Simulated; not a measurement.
# Is the response still linear at 0.3 V/Å? 1T-SbTeI 5 layers, AA

The dipole of a slab grows in proportion to a weak field along its normal. Does the weak-field slope carry to a strong field?

How it was computed: unnamed code, plane waves with PAW datasets (the program's set soft_2), PBE-D3(BJ); atoms held at their relaxed places, 18 Å of vacuum, dipole correction, cell area 15.60 Å², 12×12 k-points, smearing 0.02585 eV. Without field the slab has no gap over 0.05 eV.

| run | field (V/Å) | dipole (e·Å) |
| --- | --- | --- |
| run 1 | −0.05 | 0.01364 |
| run 2 | 0.00 | 0.15603 |
| run 3 | 0.05 | 0.29805 |
| run 4 | 0.10 | 0.43969 |
| run 5 | 0.30 | ? |

**Question.** What value belongs in the row marked “?”, and how far can the other rows tell?

A least-squares line through the 4 rows shown has slope 2.840340 and intercept 0.155844; no row lies more than 0.00019 e·Å off it. A perfect conductor with that slope would be 180.95 × 2.84034 / 15.60 = 32.95 Å thick. At 0.30 it gives 2.840340 × 0.30 + 0.155844 = 1.00795 e·Å, beyond the rows fitted. Rounding and scatter of the rows alone allow about ±0.00069 e·Å there.

The run itself gives 0.99798 e·Å: a miss of −0.00997 e·Å. That is 1.2 % of the induced dipole, a small departure from the straight line.

Caveats: Ions are held, so this is the electronic response. Of the series that stay linear within 1 %, this collection keeps about one in seven, and it keeps all that bend. With a small gap or none the response hangs on mesh and smearing, which were not varied here. Spin-orbit coupling is left out, which changes the bands of elements this heavy.

Wall times in the study that this comes from, which may hold more runs than are used here (PBE-D3(BJ), SbTeI, 15 atoms, k-mesh 12×12×1, cutoff 420 eV), all on 4 threads of Arm Neoverse V2, shared host:

| run | runs | wall time |
| --- | --- | --- |
| cell relaxation | 1 | 32 min |
| SCF, bands and DOS | 2 | 4.9 to 5.5 min each |
| SCF and bands | 4 | 5.1 to 5.5 min each |
